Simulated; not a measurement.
# How the smearing shapes the phonons of Tl-Pb-Tl stack of (111) layers

Does Tl-Pb-Tl stack of (111) layers have a Kohn anomaly or a soft branch that a wide smearing hides? The first relaxation steps of the session are not shown, so no cell shown is the starting entry, unless a step says so.

Program: an electronic-structure code. Level of theory: DFT PBE, scalar-relativistic, plane waves, PAW. Results are calculated unless marked as measured.

### 1. The cell after earlier relaxation steps

The cell holds 3 atoms: 2 Tl and 1 Pb. Its edges and angles: a = 3.512 Å, b = 3.512 Å, c = 35.232 Å, α = 90.0°, β = 90.0°, γ = 120.0°. Vacuum lies along c.

Coordinates:

```cif
data_structure
_symmetry_space_group_name_H-M 'P 1'
_symmetry_Int_Tables_number 1
_cell_length_a 3.5121
_cell_length_b 3.5121
_cell_length_c 35.2315
_cell_angle_alpha 90.000
_cell_angle_beta 90.000
_cell_angle_gamma 120.000
_cell_volume 376.35
loop_
_atom_site_label
_atom_site_type_symbol
_atom_site_fract_x
_atom_site_fract_y
_atom_site_fract_z
_atom_site_occupancy
Tl1 Tl 0.00000 0.00000 0.15621 1
Pb2 Pb 0.33333 0.66667 0.23723 1
Tl3 Tl 0.66667 0.33333 0.31825 1
```

### 2. Relaxing tightly for phonons

Phonons are second derivatives about the minimum, so the remaining forces must be small: the thresholds are tightened. Earlier relaxation steps are not shown.

File input.yaml:

```yaml
crystal:
  lattice:
    - [3.5121020851, 0.0, 0.0]
    - [-1.7560510426, 3.0415696264, 0.0]
    - [0.0, 0.0, 35.231536658]
  atoms:
    - { symbol: Tl, position: [0.0, 0.0, 0.1562083473] }
    - { symbol: Pb, position: [0.3333333333, 0.6666666667, 0.2372273762] }
    - { symbol: Tl, position: [0.6666666667, 0.3333333333, 0.3182464051] }
  periodic: [true, true, false]
kpoints:
  mp_grid: { grid: [9, 9, 1] }
hamiltonian:
  xc: pbe
scf:
  occupations: { method: methfessel_paxton, width: 0.2 }
output:
  forces: true
  stress: true
  eigenvalues: true
  write_density: true
  write_potential: true
  elf: true
  volumetric_format: npy
relax:
  adjacent_minimum: "off"
  f_tol: 0.001
  max_steps: 60
  cell: { stress_2d_tol: 0.002 }
```

Command:

```sh
dft run input.yaml --threads 4 --pin off --max-ram 8192MiB --backend cpu --events-out ev --progress --plain --runs-dir out
```

Numbers of over 12 decimals in the logs are rounded to 6 here.

Log:

```text
[the first part of the log is left out]
  E_paw        = -30733.424862  (= ΣΔE_a)
  E_vpaw       = -879.624355  (= ΣTr[D̂ρ^β])
  E_aug_tail   = 0.000116  (compensation charges beyond the density's cutoff)
  E_ewald      = 38107.864222
  E_smearing   = -0.003451  (= −TS)
  E_closure    = -0.000000  (closes the sum)
  Σ components = -34794.493230   (vs F -34794.493230, Δ=0.00e0)
--- Forces (eV/Å), atoms counted from 1 ---
  atom   1  Tl     0.00000000    -0.00000000     0.00000919
  atom   2  Pb    -0.00000000    -0.00000000     0.00000000
  atom   3  Tl    -0.00000000     0.00000000    -0.00000919
  max |Σ_I F_I| component: 9.25e-18 eV/Å
--- 2D stress c σ (N/m, compression-positive) ---
        0.000019      -0.000000       0.000000
       -0.000000       0.000019      -0.000000
        0.000000      -0.000000       0.000000
  P = ½ c Tr σ = 0.0000 N/m
--- Band table (eV; the first three rows and the last of 12) ---
  k-point 0: bands = ["-20.4575", "-20.4575", "-20.4484", "-20.2816", "-20.2816", "-15.2142", "-15.1858", "-15.0532", "-15.0532", "-15.0518", "-15.0518", "-14.8393", "-14.8393", "-14.8363", "-14.8363", "-14.1339", "-11.7414", "-10.6203", "-5.7600", "-3.0236", "-0.8099 (-0.8110°)", "-0.0476 (-0.0991°)", "0.4601", "1.0110"]
  k-point 1: bands = ["-20.4670", "-20.4302", "-20.4260", "-20.2979", "-20.2852", "-15.1815", "-15.1547", "-15.0620", "-15.0601", "-15.0089", "-15.0075", "-14.8828", "-14.8686", "-14.8457", "-14.8425", "-13.9089", "-11.5342", "-10.4421", "-5.5201", "-2.8392", "-0.6429 (-0.6439°)", "0.1362 (0.0900°)", "0.6314", "0.9227"]
  k-point 2: bands = ["-20.4941", "-20.3680", "-20.3602", "-20.3385", "-20.2942", "-15.1645", "-15.1584", "-15.0344", "-15.0043", "-14.9606", "-14.9474", "-14.8943", "-14.8931", "-14.8617", "-14.8580", "-13.2690", "-10.9011", "-9.9034", "-4.8376", "-2.6835", "-1.6030", "-0.3802 (-0.3803°)", "0.3490", "0.7165"]
  k-point 11: bands = ["-20.3773", "-20.3773", "-20.3508", "-20.3508", "-20.2827", "-15.0341", "-15.0185", "-15.0054", "-15.0054", "-14.9117", "-14.9116", "-14.9064", "-14.9064", "-14.8820", "-14.8820", "-10.4102", "-7.9186", "-7.9186", "-4.9098", "-4.9098", "-4.2299", "-2.8146", "-2.8146", "-2.7607"]
  ° read free of the cell's end (the report's vacuum.weakly_bound_levels)
--- Relaxed structure (3 steps of the walk, 3 accepted, 1 SCFs on fresh bases) ---
  F+E_penalty+E_count = -34794.49323021 eV   max|allowed force component| = 9.192e-6 eV/Å   (the final SCF, on the basis selected at the relaxed cell)
  cell:  # Å, volume = 376.1042 Å³
    - [3.510937, 2.8857967131221028e-11, 0]
    - [-1.755468, 3.040560, 0]
    - [0, 0, 35.231536658]
  atoms:
    - { symbol: Tl, position: [0, 0, 0.156195] }
    - { symbol: Pb, position: [0.333333, 0.666667, 0.2372273762] }
    - { symbol: Tl, position: [0.666667, 0.333333, 0.318260] }
```

Wall time 5.2 s (4 threads of Intel Xeon 6975P-C (Granite Rapids), shared host); peak memory 0.83 GiB.

Little changed from the start: no atom moved by 0.005 Å and no cell edge by 0.1 %.

Numbers from this step:

```
metallic on mesh  : yes
gap on the k-mesh : 0 eV
```

ELF in the ca plane at fractional y = 0.000, with atoms of Tl within 0.2 Å of it. It is the smooth field of the valence electrons, not physical close to the nuclei.

Ten even steps from '0' (0.00) to '9' (0.42), each cell a mean:
```
00000000258998202874344444322233332100000000
00000000147999878864456665433456654210000000
00000000024688888644677777544677876421000000
00000000001245555445788988645788888631000000
00000000001223443345789988645789888631000000
00000000012467776544688887644678887531000000
00000000135899999754567776533567765310000000
00000000258999535964455554322344443210000000
00000001259997101874344443322233332100000000
```
Columns run along c (16.0 Å, from fractional 0.00 to 0.45 of the cell), rows up along a (3.5 Å). Atoms in or near the plane, at fractional coordinates: Tl at (0.16, 0.00).

Valence density in the ca plane at fractional y = 0.000, with atoms of Tl within 0.2 Å of it. It is the smooth field of the valence electrons, not physical close to the nuclei.

Ten steps, logarithmic in the rise over the least value, from '0' (0.0 e/Å³) to '9' (8.1 e/Å³), each cell a mean:
```
00000000000246898642111111101111110000000000
00000000000135676431112221111122110000000000
00000000000012443221123322111233221000000000
00000000000011222111234432212344321000000000
00000000000001111111234443212344421000000000
00000000000012232211223332112233321000000000
00000000000124555321122222111222211000000000
00000000000136787532111111111111110000000000
00000000000247999642111111100111100000000000
```
Columns run along c (16.0 Å, from fractional 0.00 to 0.45 of the cell), rows up along a (3.5 Å). Atoms in or near the plane, at fractional coordinates: Tl at (0.16, 0.00).

Electrostatic potential energy in the ca plane at fractional y = 0.000, with atoms of Tl within 0.2 Å of it. With pseudopotentials it is smooth inside the atoms' cores, unlike the true potential.

Values in eV, 5 rows by 16 columns, each cell a mean:
```
  0   0   0  -1 -12 -41 -21  -2  -3  -1  -1  -2  -1   0   0   0
  0   0   0   0  -3 -12  -5  -3  -9  -3  -4  -8  -2   0   0   0
  0   0   0   0  -1  -3  -2  -5 -16  -5  -6 -13  -3   0   0   0
  0   0   0   0  -4 -21  -9  -3  -6  -3  -3  -6  -2   0   0   0
  0   0   0  -1 -15 -42 -25  -2  -2  -1  -1  -2  -1   0   0   0
```
Columns run along c (16.0 Å, from fractional 0.00 to 0.45 of the cell; values clipped at the 3rd and 97th percentile), rows up along a (3.5 Å). Atoms in or near the plane, at fractional coordinates: Tl at (0.16, 0.00).

### 3. Phonons along a line: Fermi–Dirac smearing of 0.1 eV

The smearing blurs the Fermi surface that screens the phonons; a Fermi–Dirac width is an electronic temperature.

File input.yaml:

```yaml
crystal:
  lattice:
    - [3.5109365863, 0.0, 0.0]
    - [-1.7554682932, 3.0405602748, 0.0]
    - [0.0, 0.0, 35.231536658]
  atoms:
    - { symbol: Tl, position: [0.0, 0.0, 0.1561952251] }
    - { symbol: Pb, position: [0.3333333333, 0.6666666667, 0.2372273762] }
    - { symbol: Tl, position: [0.6666666667, 0.3333333333, 0.3182595273] }
  periodic: [true, true, false]
kpoints:
  mp_grid: { grid: [15, 15, 1] }
hamiltonian:
  xc: pbe
scf:
  occupations: { method: fermi_dirac, width: 0.1 }
output:
  eigenvalues: true
phonons:
  method: dfpt
  qpoints: [[0, 0, 0], [0.333333333, 0.0, 0.0]]
```

Log:

```text
Warning: crystal.symmetry: narrowed to the stabiliser of the run's FFT grids — unitary ops 12 → 6. A phonons.method: dfpt run fills in the rows of the dynamical matrix that it does not solve by its symmetry operations, which is exact only for operations that map its FFT grids onto themselves: filled in by any other, the frequencies could depend on the order in which like atoms are typed, or, by more than the grids' own error, on where the crystal sits among the grids' points. Excluded: 6 operations. The run can therefore solve more perturbations, solve them on more k-points, or both, and cost more. [rest of the remark cut]
The run solves and reports these wavevectors of phonons.qpoints, in the list's order, at another value: [0.333333333, 0.0, 0.0] as [0.333333, 0.0, 0.0].
[...]
Crystal: 3 atoms, lattice volume = 376.104 Å³
Basis set: ecut = 420 eV, 7335 PW (Γ), exchange–correlation on 48×48×480 points (8 copies of the dense FFT grid, shifted against one another)
Bands: 24, of which v1, the nominal top of the filled ones, is band 20 counted from 1 (19 counted from 0)
Symmetry: 12 space group operations
k-points: 27 of 225 (irreducible under 6 space group operations, time reversal used)
[...]
SCF iter   1: F=—  HF=-34794.532953 eV  |F-HF|=—  |Δ(HF+E_count)|=         —  Δρ=1.26e-3  dr2=3.86e-2  ethr=1.77e-3  ⟨swp⟩=12.3  Hψ=10003  notcnv=0  defer=8
automatic band count: the SCF goes on with 28 bands, as 24 were too few: the levels above may hold too much charge
[...]
SCF iter   2: F=—  HF=-34794.527381 eV  |F-HF|=—  |Δ(HF+E_count)|=   5.57e-3  Δρ=4.93e-4  dr2=9.64e-3  ethr=9.66e-5  ⟨swp⟩=3.1  Hψ=1594  notcnv=0  defer=24
[...]
SCF iter   9: F=-34794.526380 eV  HF=-34794.526380 eV  |F-HF|=9.46e-11  |Δ(HF+E_count)|=   1.15e-9  Δρ=4.78e-8  dr2=9.73e-12  ethr=1.00e-12  ⟨swp⟩=17.0  Hψ=7179  notcnv=0
SCF 1 converged in 9 iterations: F = -34794.526380 eV  dr2 = 9.73e-12
[...]
NSCF: frozen V_eff on 27 k-points
[...]
DFPT response loops at q = (0, 0, 0) (fractional): preconditioner auto → none (partly filled bands, converged f_vac=0.714); β = 0.50; Broyden in place of MSR1
[...]
SCF converged after 9 iterations
Free energy (F): -34794.526380 eV
[...]
Internal energy: -34794.487782 eV  (E = F + TS)
E sigma→0 (E₀):  -34794.507081 eV
Entropy (-TS):   -0.038598 eV (-12.866 meV/atom)
Fermi energy:    -3.583426 eV
[...]
--- Band table (eV; the first three rows and the last of 27) ---
  k-point 0: bands = [... 16 lower, -11.7581, -10.6332, -5.7703, -3.0329, -0.8131 (-0.8142°), -0.0482 (-0.0995°), 0.4589, 1.0102, ... 4 higher]
  k-point 1: bands = [... 16 lower, -11.6838, -10.5693, -5.6833, -2.9644, -0.7513 (-0.7523°), 0.0214 (-0.0291°), 0.5246, 1.0768, ... 4 higher]
  k-point 2: bands = [... 16 lower, -11.4589, -10.3764, -5.4267, -2.7745, -0.5817 (-0.5825°), 0.1514 (0.1271°), 0.4261, 0.7294, ... 4 higher]
  k-point 26: bands = [... 16 lower, -7.9349, -7.9349, -4.9170, -4.9170, -4.2473, -2.8291, -2.8291, -2.7784, ... 4 higher]
  ° read free of the cell's end (the report's vacuum.weakly_bound_levels)
--- Phonons (Γ-DFPT): 6 representative perturbations + reference (Σ response iterations 23) ---
  ASR residual: 3.217e-4 → 0.000e0 eV/Å²; symmetrization residual: 2.213e-4 eV/Å²
  The last average, over the group as it would stand without the narrowing to the FFT grids, took up to 2.071e-5 eV/Å² of the zone centre's force constants
  ASR residual per site (eV/Å²): 1.64e-4 3.22e-4 1.28e-4
  Γ frequencies (cm⁻¹): 0.00 0.00 0.00 17.05 17.05 27.64 27.64 46.61 79.24
  non-analytic LO–TO correction: not included (Born effective charges unavailable; polar crystals: no LO–TO splitting at Γ)
--- Phonons (arbitrary-q DFPT): 2 explicit q-points ---
  q = [0, 0, 0] (of the zone-centre solve; hermiticity 1.39e-4, symmetrization 3.16e-11, taken by the last average 6.52e-6): -0.00 0.00 0.00 17.05 17.05 27.64 27.64 46.61 79.24
  q = [0.333333, 0, 0] (6 solved perturbations in 1035 linear systems a pass and spin channel, the states on 225 of 225 k-point pairs; hermiticity 5.81e-5, symmetrization 2.20e-9, taken by the last average 2.42e-5): 23.96 25.61 27.53 39.01 44.42 51.10 56.95 67.52 69.39
  sum rule: each row above includes the acoustic sum rule's correction from the zone centre's row sums; it moved no ω² by more than (0.65 cm⁻¹)²
```

The job ended after 3 min (4 threads; peak memory 4.6 GiB).

In the SCF lines HF is the Harris–Foulkes energy and dr2 the Hartree energy of the density residual, in eV; the loop may stop once dr2 is under the threshold and the program's other checks hold. Hψ counts applications of the Hamiltonian.

Each wavevector solved by linear response. Table of frequency by |q| along the line; 7 of 9 lines:

| \|q\| along the line (Å⁻¹) | mode 1 (cm⁻¹) | mode 2 (cm⁻¹) | mode 3 (cm⁻¹) | mode 4 (cm⁻¹) | mode 5 (cm⁻¹) | mode 6 (cm⁻¹) | mode 7 (cm⁻¹) |
| --- | --- | --- | --- | --- | --- | --- | --- |
| 0.000 | 0 | 0 | 0 | 17.1 | 17.1 | 27.6 | 27.6 |
| 0.689 | 24.0 | 25.6 | 27.5 | 39.0 | 44.4 | 51.1 | 57.0 |

### 4. Wavevectors along a line: Fermi–Dirac smearing of 0.25 eV

Each wavevector is solved by itself, so no interpolation smooths a dip of the branch.

Edit input.yaml of step 3 so:

```diff
@@ -15,3 +15,3 @@
 scf:
-  occupations: { method: fermi_dirac, width: 0.1 }
+  occupations: { method: fermi_dirac, width: 0.25 }
 output:
```

Wider smearing eases the sum over k-points of a metal but moves the result away from its zero-temperature value.

Log:

```text
[...]
band count auto-derived: 29 (N_el = 40.0; filled up to band 20; 24 by the electrons, moments and atoms)
[...]
Crystal: 3 atoms, lattice volume = 376.104 Å³
Basis set: ecut = 420 eV, 7335 PW (Γ), exchange–correlation on 48×48×480 points (8 copies of the dense FFT grid, shifted against one another)
Bands: 29, of which v1, the nominal top of the filled ones, is band 20 counted from 1 (19 counted from 0)
Symmetry: 12 space group operations
k-points: 27 of 225 (irreducible under 6 space group operations, time reversal used)
[...]
SCF iter   1: F=—  HF=-34794.657614 eV  |F-HF|=—  |Δ(HF+E_count)|=         —  Δρ=1.06e-3  dr2=3.62e-2  ethr=1.77e-3  ⟨swp⟩=11.1  Hψ=5493  notcnv=0
[...]
SCF iter  10: F=-34794.652595 eV  HF=-34794.652595 eV  |F-HF|=1.46e-11  |Δ(HF+E_count)|=  9.75e-10  Δρ=1.67e-8  dr2=1.74e-12  ethr=1.00e-12  ⟨swp⟩=15.4  Hψ=6335  notcnv=0
SCF 1 converged in 10 iterations: F = -34794.652595 eV  dr2 = 1.74e-12
[...]
WARN: eigensolver did not converge in 11 slots of this pass, the one above among them; of largest residual over every band (k=8): 1 band(s) unlocked (lowest unlocked band 28, counted from 0; max residual 1.00e-4 eV among the unlocked bands, 1.00e-4 eV over every band); of lowest unlocked band (k=2): band 28
[...]
SCF converged after 10 iterations
Free energy (F): -34794.652595 eV
[...]
Internal energy: -34794.327325 eV  (E = F + TS)
E sigma→0 (E₀):  -34794.489960 eV
Entropy (-TS):   -0.325270 eV (-108.423 meV/atom)
Fermi energy:    -3.612572 eV
[...]
--- Band table (eV; the first three rows and the last of 27) ---
  k-point 0: bands = [... 16 lower, -11.8014, -10.6736, -5.8123, -3.0688, -0.8432 (-0.8443°), -0.0799 (-0.1270°), 0.4310, 0.9926, ... 5 higher]
  k-point 1: bands = [... 16 lower, -11.7271, -10.6097, -5.7253, -3.0003, -0.7815 (-0.7825°), -0.0103 (-0.0567°), 0.4965, 1.0590, ... 5 higher]
  k-point 2: bands = [... 16 lower, -11.5022, -10.4168, -5.4689, -2.8105, -0.6125 (-0.6133°), 0.1181 (0.0960°), 0.3904, 0.7005, ... 5 higher]
  k-point 26: bands = [... 16 lower, -7.9764, -7.9764, -4.9524, -4.9524, -4.2961, -2.8685, -2.8685, -2.8218, ... 5 higher]
  ° read free of the cell's end (the report's vacuum.weakly_bound_levels)
[...]
ASR residual: 3.743e-4 → 0.000e0 eV/Å²; symmetrization residual: 3.265e-4 eV/Å²
[...]
ASR residual per site (eV/Å²): 2.97e-4 3.74e-4 3.39e-4
  Γ frequencies (cm⁻¹): 0.00 0.00 0.00 16.32 16.32 26.99 26.99 44.64 75.64
[...]
--- Phonons (arbitrary-q DFPT): 2 explicit q-points ---
[...]
```

Wall time 2.8 min (4 threads); peak memory 4.8 GiB; 11 min of CPU time.

Each wavevector solved by linear response. Table of frequency by |q| along the line; 7 of 9 lines:

| \|q\| along the line (Å⁻¹) | mode 1 (cm⁻¹) | mode 2 (cm⁻¹) | mode 3 (cm⁻¹) | mode 4 (cm⁻¹) | mode 5 (cm⁻¹) | mode 6 (cm⁻¹) | mode 7 (cm⁻¹) |
| --- | --- | --- | --- | --- | --- | --- | --- |
| 0.000 | 0 | 0 | 0 | 16.3 | 16.3 | 27.0 | 27.0 |
| 0.689 | 23.3 | 24.6 | 27.2 | 37.1 | 42.7 | 49.5 | 56.6 |

Against step 3 (now smearing width 0.25 eV), the free energy moves by -42.1 meV an atom.

(Part 1 of 2 ends here.)

[Logs are printed without paths, hosts, clocks, repeated set-up lines and the standing remarks that a program may print on its own settings, such as how far it seeks lower states.]

[Hosts, paths, dates, database ids (printed as entryN), source tags and the programs' standing remarks are cut or masked in the printed files.]
